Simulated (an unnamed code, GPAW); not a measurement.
# methylbenzenedithiol between two Ir chains: transmission at several levels

Wanted: the zero-bias transmission of methylbenzenedithiol between two Ir chains on a ladder of levels, with run times.

Calculated with GPAW 26.7.0 and the unnamed code; GPAW LCAO, PAW setups; Landauer transmission from Green's functions with principal layers (ASE), zero bias.

Report form: the programs' logs are mostly left out.

## 1. The structure

The cell holds 29 atoms: 14 Ir, 2 S, 7 C and 6 H. Cell: a = 15.692 Å, b = 10.529 Å, c = 39.852 Å, α = 90.0°, β = 90.0°, γ = 90.0°. Regions: left lead, 7 atoms (7 Ir); channel, 15 atoms (2 S, 7 C and 6 H); right lead, 7 atoms (7 Ir). Vacuum lies along a and b. The structure is stacked along c, and the current runs across the ab planes.

## 2. Plane-wave reference (PBE)

A plane-wave run comes first: its basis does not favour the atoms, so it serves as the reference for the orbital bases.

The input, input.yaml:

```yaml
crystal:
  lattice:
    - [15.6919652879, 0.0, 0.0]
    - [0.0, 10.5285416722, 0.0]
    - [0.0, 0.0, 39.8520262541]
  atoms:
    - { symbol: Ir, position: [0.5, 0.5, 0.028856751] }
    - { symbol: Ir, position: [0.5, 0.5, 0.0865702531] }
    - { symbol: Ir, position: [0.5, 0.5, 0.1442837552] }
    - { symbol: Ir, position: [0.5, 0.5, 0.2019972573] }
    - { symbol: Ir, position: [0.5, 0.5, 0.2597107593] }
    - { symbol: Ir, position: [0.5, 0.5, 0.3174242614] }
    - { symbol: Ir, position: [0.5, 0.5, 0.3751377635] }
    - { symbol: S, position: [0.580437247, 0.407858553, 0.4202049365] }
[... 17 atom lines left out ...]
    - { symbol: Ir, position: [0.5, 0.5, 0.7980027427] }
    - { symbol: Ir, position: [0.5, 0.5, 0.8557162448] }
    - { symbol: Ir, position: [0.5, 0.5, 0.9134297469] }
    - { symbol: Ir, position: [0.5, 0.5, 0.971143249] }
kpoints:
  mp_grid: { grid: [1, 1, 2] }
hamiltonian:
  xc: pbe
scf:
  occupations: { method: fermi_dirac, width: 0.1 }
output:
  transmission:
    leads: [[0, 1]]
    e_range: [-2, 2]
    de: 0.05
    kmesh: [1, 1]
    reduced_basis: true
  write_potential: true
  write_density: true
  volumetric_format: npy
  elf: true
```

Run with:

```console
> dft run input.yaml --threads 2 --pin off --max-ram 4096MiB --backend cpu --events-out ev --progress --plain --runs-dir out
```

Elapsed: 11 s, on 2 threads of Intel Xeon Platinum 8259CL at 2.50GHz (Skylake/Cascade Lake), shared host; peak memory 0.5 GiB.

The program refused the input before any cycle.

The program's message: “Error: memory limit exceeded: the `scf loop` phase needs 5.54 GiB against the run's memory maximum of 4.00 GiB; largest carriers: eigensolver slots 1.34 GiB, projector tables 1.00 GiB, wavefunctions 0 …”

## 3. Double-zeta polarised basis

The script solves lead and junction separately, takes H and S in the orbital basis, and joins semi-infinite leads through their self-energies; the dzp basis is the working standard.

This step: GPAW LCAO, PAW setups; Landauer transmission from Green's functions with principal layers (ASE), zero bias (GPAW 26.7.0).

The input, run.py:

```python
import json
import numpy as np
from ase import Atoms
from ase.transport.calculators import TransportCalculator
from gpaw import GPAW, FermiDirac
from gpaw.lcao.tools import get_lcao_hamiltonian
from scipy.linalg import eigh

# The junction with lead layers at both ends, along the third cell vector
device = Atoms(
    ['Ir', 'Ir', 'Ir', 'Ir', 'Ir', 'Ir', 'Ir', 'S', 'C', 'H', 'H', 'C', 'C', 'C', 'C', 'H', 'H', 'C', 'C', 'H', 'H', 'S', 'Ir', 'Ir', 'Ir', 'Ir', 'Ir', 'Ir', 'Ir'],
    positions=[
        [7.84598, 5.26427, 1.15000],
        [7.84598, 5.26427, 3.45000],
        [7.84598, 5.26427, 5.75000],
        [7.84598, 5.26427, 8.05000],
        [7.84598, 5.26427, 10.35000],
        [7.84598, 5.26427, 12.65000],
        [7.84598, 5.26427, 14.95000],
        [9.10820, 4.29416, 16.74602],
        [9.07450, 4.24956, 18.52394],
        [6.91769, 4.20643, 18.67737],
        [11.21880, 4.24839, 18.70077],
        [7.86350, 4.21163, 19.21311],
        [10.27392, 4.23055, 19.24175],
        [7.85321, 4.16867, 20.60963],
        [10.28024, 4.18723, 20.64867],
        [12.44197, 4.19634, 20.66626],
        [6.89548, 4.13134, 21.12430],
        [9.05249, 4.16178, 21.33503],
        [11.60177, 4.16697, 21.36855],
        [11.70261, 3.25000, 21.95794],
        [11.69498, 5.03973, 22.02275],
        [8.95385, 4.10193, 23.11832],
        [7.84598, 5.26427, 24.90203],
        [7.84598, 5.26427, 27.20203],
        [7.84598, 5.26427, 29.50203],
        [7.84598, 5.26427, 31.80203],
        [7.84598, 5.26427, 34.10203],
        [7.84598, 5.26427, 36.40203],
        [7.84598, 5.26427, 38.70203]],
    cell=[[15.69197, 0.0, 0.0], [0.0, 10.52854, 0.0], [0.0, 0.0, 39.85203]],
    pbc=True)

# One principal layer of the lead: the first 5 atoms of the device
lead = Atoms(
    ['Ir', 'Ir', 'Ir', 'Ir', 'Ir'],
    positions=[
        [7.84598, 5.26427, 1.15000],
        [7.84598, 5.26427, 3.45000],
        [7.84598, 5.26427, 5.75000],
        [7.84598, 5.26427, 8.05000],
        [7.84598, 5.26427, 10.35000]],
    cell=[[15.69197, 0.0, 0.0], [0.0, 10.52854, 0.0], [0.0, 0.0, 11.5]],
    pbc=True)

settings = dict(mode='lcao', basis='dzp', xc='PBE', h=0.2,
                occupations=FermiDirac(0.1), maxiter=250,
                mixer=dict(beta=0.1, nmaxold=8, weight=100.0),
                convergence=dict(density=0.0001))
energies = np.arange(-2, 2 + 1e-9, 0.05)
eta = 0.0001
n1, n2 = 1, 1
# k and -k transmit alike, so half of the mesh across the current serves
mesh = [(i, j) for i in range(n1) for j in range(n2) if (i, j) <= (-i % n1, -j % n2)]
weights = np.array([1 if (i, j) == (-i % n1, -j % n2) else 2 for i, j in mesh]) / (n1 * n2)


def ground_state(atoms, size, txt):
    atoms.calc = GPAW(kpts={'size': size, 'gamma': True}, symmetry={'tolerance': 1e-3}, txt=txt, **settings)
    atoms.get_potential_energy()
    return atoms.calc.get_fermi_level()


def blocks(atoms, fermi, points, nz, cells):
    """H - E_F S and S between cell 0 and the cells above it, at each point across the current."""
    kz = np.arange(nz) / nz
    calc = atoms.calc.fixed_density(kpts=[(*k, z) for k in points for z in kz], symmetry='off', txt=None)
    H, S = get_lcao_hamiltonian(calc)
    H = (H - fermi * S).reshape(len(H), len(points), nz, *S.shape[1:])
    S = S.reshape(H.shape[1:])
    phases = [np.exp(-2j * np.pi * kz * R) / nz for R in cells]
    return [(np.einsum('skzij,z->ksij', H, p), np.einsum('kzij,z->kij', S, p)) for p in phases]


def pair(a, b):
    return np.block([[a, b], [b.T.conj(), a]])


def count_channels(h, s, cells, nk=240):
    """Half the number of times that the lead's bands cross each energy, unfolded to its shortest repeat."""
    b = len(h) // cells
    bands = []
    for k in (np.arange(nk + 1) + 0.5) / nk:
        hk, sk = h[:b, :b].copy(), s[:b, :b].copy()
        for R in range(1, cells):
            phase, block = np.exp(2j * np.pi * k * R), slice(R * b, (R + 1) * b)
            hk += h[:b, block] * phase + (h[:b, block] * phase).T.conj()
            sk += s[:b, block] * phase + (s[:b, block] * phase).T.conj()
        bands.append(eigh(hk, sk, eigvals_only=True))
    below = np.array(bands)[:, :, None] < energies
    return (below[1:] != below[:-1]).sum((0, 1)) / 2


fermi_lead = ground_state(lead, (1, 1, 10), 'lead.txt')
fermi_device = ground_state(device, (1, 1, 2), 'device.txt')
T, channels, eigen, tail, misfit, shifts = [], [], [], 0.0, 0.0, []
for first in range(0, len(mesh), 132):
    points = [(i / n1, j / n2) for i, j in mesh[first:first + 132]]
    (H0k, S0k), (H1k, S1k), (H2k, _) = blocks(lead, fermi_lead, points, 5, range(3))
    [(Hk, Sk)] = blocks(device, fermi_device, points, 2, [0])
    tail = max(tail, abs(H2k).max())
    for H0, S0, H1, S1, H, S in zip(H0k, S0k, H1k, S1k, Hk, Sk):
        n = len(S0)
        # Shift the lead onto the potential of the device's first layer
        shift = ((H[:, 0, 0] - H0[:, 0, 0]) / S0[0, 0]).real.mean()
        shifts.append(shift)
        misfit = max(misfit, abs(H[:, :n, :n] - H0 - shift * S0).max())
        Tk, Ck, Ek = [], [], []
        for s in range(len(H)):
            t = s % len(H0)  # a lead without moments serves both spins
            h1, s1 = pair(H0[t] + shift * S0, H1[t] + shift * S1), pair(S0, S1)
            leads = dict(h1=h1, s1=s1, energies=energies, eta=eta, eta1=eta, eta2=eta)
            calc = TransportCalculator(h=H[s], s=S, eigenchannels=3, **leads)
            Tk.append(calc.get_transmission())
            Ek.append(np.sort(calc.eigenchannels_ne, axis=0)[::-1])
            Ck.append(count_channels(h1, s1, 10))
        T.append(Tk)
        channels.append(Ck)
        eigen.append(Ek)
T, channels = np.array(T), np.array(channels)
mean, open_channels = np.einsum('kse,k->se', T, weights), np.einsum('kse,k->se', channels, weights)

print(f'basis functions: device {len(S)}, principal layer {n}')
print(f'Fermi level: lead {fermi_lead:.4f} eV, device {fermi_device:.4f} eV; lead shifted by {np.mean(shifts):.4f} eV')
print(f'largest coupling past the next layer {tail:.2e} eV, largest misfit of the first layer {misfit:.3f} eV')
print('  E-E_F (eV)   ' + 'T (one spin)  channels')
for e, t, c in zip(energies, mean.T, open_channels.T):
    print(f'{e:10.3f}  ', *[f'{x:11.4e}' for x in t], *[f'{x:9.4f}' for x in c])

kT = 8.617333e-5 * 500
fine = np.linspace(energies[0], energies[-1], 4001)
both = np.exp(np.interp(fine, energies, np.log(np.maximum(mean.sum(0) * 2 / len(mean), 1e-30))))
fermi = lambda mu: 1 / (1 + np.exp(np.clip((fine - mu) / kT, -200, 200)))
slope = fermi(0) * (1 - fermi(0)) / kT
G = np.trapezoid(both * slope, fine) / 2
seebeck = -np.trapezoid(both * slope * fine, fine) / (2 * G * 500) * 1e6
print(f'conductance at 500 K: {G:.5g} G0 a cell; thermopower {seebeck:.4g} uV/K')
bias = [0.1, 0.2, 0.5, 1.0, 1.5, 2.0]
current = [38.74 * np.trapezoid(both * (fermi(V / 2) - fermi(-V / 2)), fine) for V in bias]
for V, I in zip(bias, current):
    print(f'current from the zero-bias T(E) at {V} V: {I:.5g} uA')
zero = abs(energies).argmin()
json.dump(dict(energies=energies.tolist(), T=mean.tolist(), channels=open_channels.tolist(), G=G, seebeck=seebeck,
               bias=bias, current=current, tail=tail, misfit=misfit, shift=np.mean(shifts), n_device=len(S), n_lead=n,
               fermi=[fermi_lead, fermi_device], energy=device.get_potential_energy(),
               moments=device.get_magnetic_moments().tolist(), mesh=mesh, weights=weights.tolist(),
               T_k=T[:, :, zero].tolist(), eigen=np.array(eigen[0]).tolist()), open('result.json', 'w'))
```

Run with:

```console
> OMP_NUM_THREADS=1 OPENBLAS_NUM_THREADS=2 python run.py
```

Numbers from this step:

- conductance: 0.9051 G₀
- largest coupling past the next principal layer: 1.48e-6 eV
- largest misfit of the first principal layer: 0.2269 eV
- shift that aligns the lead: -0.009365 eV
- basis functions of the junction: 525
- basis functions of a principal layer: 135
- transmission at the Fermi level (one spin): 0.9438

One spin. Table of transmission, zone mean by energy, zero at the Fermi level:

```
energy (eV)  transmission, zone mean
     -2.000                    0.943
     -1.850                     1.07
     -1.800                     1.04
     -1.600                    0.830
     -1.400                    0.891
     -1.200                     1.02
     -1.150                     1.02
     -1.000                    0.988
     -0.800                    0.853
     -0.600                    0.686
     -0.400                    0.631
     -0.200                    0.633
      0.000                    0.944
      0.100                    1.000
      0.200                    0.557
      0.400                    0.203
      0.600                    0.109
      0.800                   0.0682
      1.000                   0.0527
      1.200                   0.0444
      1.400                   0.0390
      1.600                   0.0349
      1.800                   0.0290
      2.000                  0.00870
```

Not self-consistent under bias; the bias window is split evenly. Current through one cell, from the zero-bias transmission against bias:

```
bias (V)  current through one cell, from the zero-bias transmission (μA)
   0.100                                                            6.97
   0.200                                                            13.6
   0.500                                                            29.6
   1.000                                                            46.8
   1.500                                                            62.9
   2.000                                                            81.5
```

Transmission of the three most open eigenchannels against energy, zero at the Fermi level:

```
energy (eV)  channel 1  channel 2  channel 3
      -2.00      0.891     0.0514     3.8e-4
      -1.85      0.987     0.0786     6.3e-4
      -1.70      0.946     0.0774     6.3e-4
      -1.60      0.765     0.0637     8.2e-4
      -1.45      0.823     0.0295     8.2e-4
      -1.30      0.993     0.0156    0.00145
      -1.15      0.995     0.0214    0.00228
      -1.05      0.989     0.0181    0.00224
      -0.90      0.896     0.0151    0.00265
      -0.75      0.803     0.0136    0.00295
      -0.60      0.671     0.0118    0.00320
      -0.50      0.640     0.0111    0.00343
      -0.35      0.587    0.00944    0.00347
      -0.20      0.620    0.00900    0.00388
      -0.05      0.869    0.00682    0.00303
       0.00      0.935    0.00634    0.00266
       0.05      0.981    0.00570    0.00216
       0.20      0.553    0.00226    0.00105
       0.35      0.247    0.00154     6.1e-4
       0.50      0.142    0.00122     3.4e-4
       0.60      0.108    0.00108     2.2e-4
       0.75     0.0746     9.0e-4     7.9e-5
       0.90     0.0580     7.2e-4     9.0e-6
       1.05     0.0495     6.3e-4     1.2e-5
       1.15     0.0455     5.9e-4     1.5e-5
       1.30     0.0409     5.2e-4     2.0e-5
       1.45     0.0375     4.6e-4     2.5e-5
       1.60     0.0345     4.0e-4     3.0e-5
       1.70     0.0322     3.5e-4     3.1e-5
       1.85     0.0256     2.2e-4     2.2e-5
       2.00    0.00870    6.5e-12          0
```

Couplings past the next layer reach 1.5e-6 eV, small enough to drop; the matrix elements of the cell's first layer differ from the bulk lead's by up to 0.23 eV. That layer keeps its own values in the calculation, and only beyond it is the lead taken as perfect. The Fermi levels of lead and junction count from different zeros of potential, one for each periodic cell; with both set to zero, the small remaining shift is what aligns them. Without spin-orbit coupling, which is large for these atoms, channel counts and T are those of the scalar-relativistic bands. By hand: G = 0.9051 × 77.48 μS = 70.1 μS, a resistance of 14.3 kΩ; at 0.1 V a linear junction would pass 7.01 μA, and the integral over the bias window gives 6.97 μA.

## 4. GPAW, szp: basis = "szp(dzp)"

One radial function a shell plus polarisation makes the matrices smaller; the question is what that costs.

run.py, as its differences from that of step 3:

```diff
@@ -56,3 +56,3 @@
 
-settings = dict(mode='lcao', basis='dzp', xc='PBE', h=0.2,
+settings = dict(mode='lcao', basis='szp(dzp)', xc='PBE', h=0.2,
                 occupations=FermiDirac(0.1), maxiter=250,
```

Numbers from this step:

```yaml
conductance: 0.8176 G₀
largest_misfit_of_the_first_principal_layer: 0.2452 eV
shift_that_aligns_the_lead: -0.008756 eV
basis_functions_of_the_junction: 315
basis_functions_of_a_principal_layer: 75
transmission_at_the_fermi_level_one_spin: 0.8553
```

One spin. Table of transmission, zone mean by energy, zero at the Fermi level:

energy (eV), transmission, zone mean and a bar:
```
   -2.000       0.96 ###########################
   -1.900       1.06 ##############################
   -1.800       1.03 #############################
   -1.600       0.96 ###########################
   -1.400       1.01 #############################
   -1.200       0.87 #########################
   -1.000       0.78 ######################
   -0.800       0.59 #################
   -0.600       0.47 #############
   -0.400       0.46 #############
   -0.200       0.51 ##############
    0.000       0.86 ########################
    0.100       0.99 ############################
    0.200       0.37 ##########
    0.400       0.15 ####
    0.600       0.09 ##
    0.800       0.06 #
    1.000       0.06 #
    1.200       0.05 #
    1.400       0.05 #
    1.600       0.05 #
    1.800       0.05 #
    2.000       0.02
```

Not self-consistent under bias; the bias window is split evenly. Current through one cell, from the zero-bias transmission against bias:

```
bias (V)  current through one cell, from the zero-bias transmission (μA)
   0.100                                                            6.28
   0.200                                                            12.2
   0.500                                                            25.2
   1.000                                                            37.8
   1.500                                                            49.2
   2.000                                                            63.2
```

Transmission of the three most open eigenchannels against energy, zero at the Fermi level:

```
energy (eV)  channel 1  channel 2  channel 3
      -2.00      0.914     0.0498     1.6e-4
      -1.85      0.980     0.0744     2.3e-4
      -1.70      0.902     0.0710     2.7e-4
      -1.60      0.905     0.0522     2.8e-4
      -1.45      0.976     0.0250     3.1e-4
      -1.30      0.897    0.00839     4.0e-4
      -1.15      0.845     0.0146    0.00100
      -1.05      0.819     0.0135     9.9e-4
      -0.90      0.646    0.00984    0.00116
      -0.75      0.557    0.00880    0.00135
      -0.60      0.458    0.00718    0.00150
      -0.50      0.447    0.00695    0.00163
      -0.35      0.440    0.00637    0.00156
      -0.20      0.498    0.00666    0.00161
      -0.05      0.781    0.00686     9.6e-4
       0.00      0.848    0.00662     8.2e-4
       0.05      0.913    0.00619     6.5e-4
       0.20      0.369    0.00248     3.0e-4
       0.35      0.176    0.00152     1.9e-4
       0.50      0.112    0.00107     1.2e-4
       0.60     0.0892     8.8e-4     7.9e-5
       0.75     0.0685     6.9e-4     2.7e-5
       0.90     0.0597     5.7e-4     1.8e-5
       1.05     0.0547     4.9e-4     2.3e-5
       1.15     0.0525     4.5e-4     2.8e-5
       1.30     0.0504     3.9e-4     3.6e-5
       1.45     0.0495     3.4e-4     4.6e-5
       1.60     0.0495     2.9e-4     5.5e-5
       1.70     0.0495     2.6e-4     5.9e-5
       1.85     0.0463     1.8e-4     5.0e-5
       2.00     0.0180    1.8e-11    3.2e-12
```

The conductance, 0.818 G₀, lies 10 % below that of the dzp run.

## 5. Minimal basis

The minimal basis is the cheapest rung: no second zeta and no polarisation.

run.py, as its differences from that of step 4:

```diff
@@ -56,3 +56,3 @@
 
-settings = dict(mode='lcao', basis='szp(dzp)', xc='PBE', h=0.2,
+settings = dict(mode='lcao', basis='sz(dzp)', xc='PBE', h=0.2,
                 occupations=FermiDirac(0.1), maxiter=250,
```

This step gave:

```
conductance                                    : 0.6915 G₀
largest coupling past the next principal layer : 1.47e-6 eV
largest misfit of the first principal layer    : 0.1359 eV
shift that aligns the lead                     : -0.007812 eV
basis functions of the junction                : 210
basis functions of a principal layer           : 60
transmission at the Fermi level (one spin)     : 0.7192
```

The conductance, 0.692 G₀, lies 24 % below that of the dzp run.

(Continued in part 2 of 2.)

[Logs are printed without paths, hosts, clocks, repeated set-up lines and the standing remarks that a program may print on its own settings, such as how far it seeks lower states.]

[Hosts, paths, dates, database ids (printed as entryN), source tags and the programs' standing remarks are cut or masked in the printed files.]
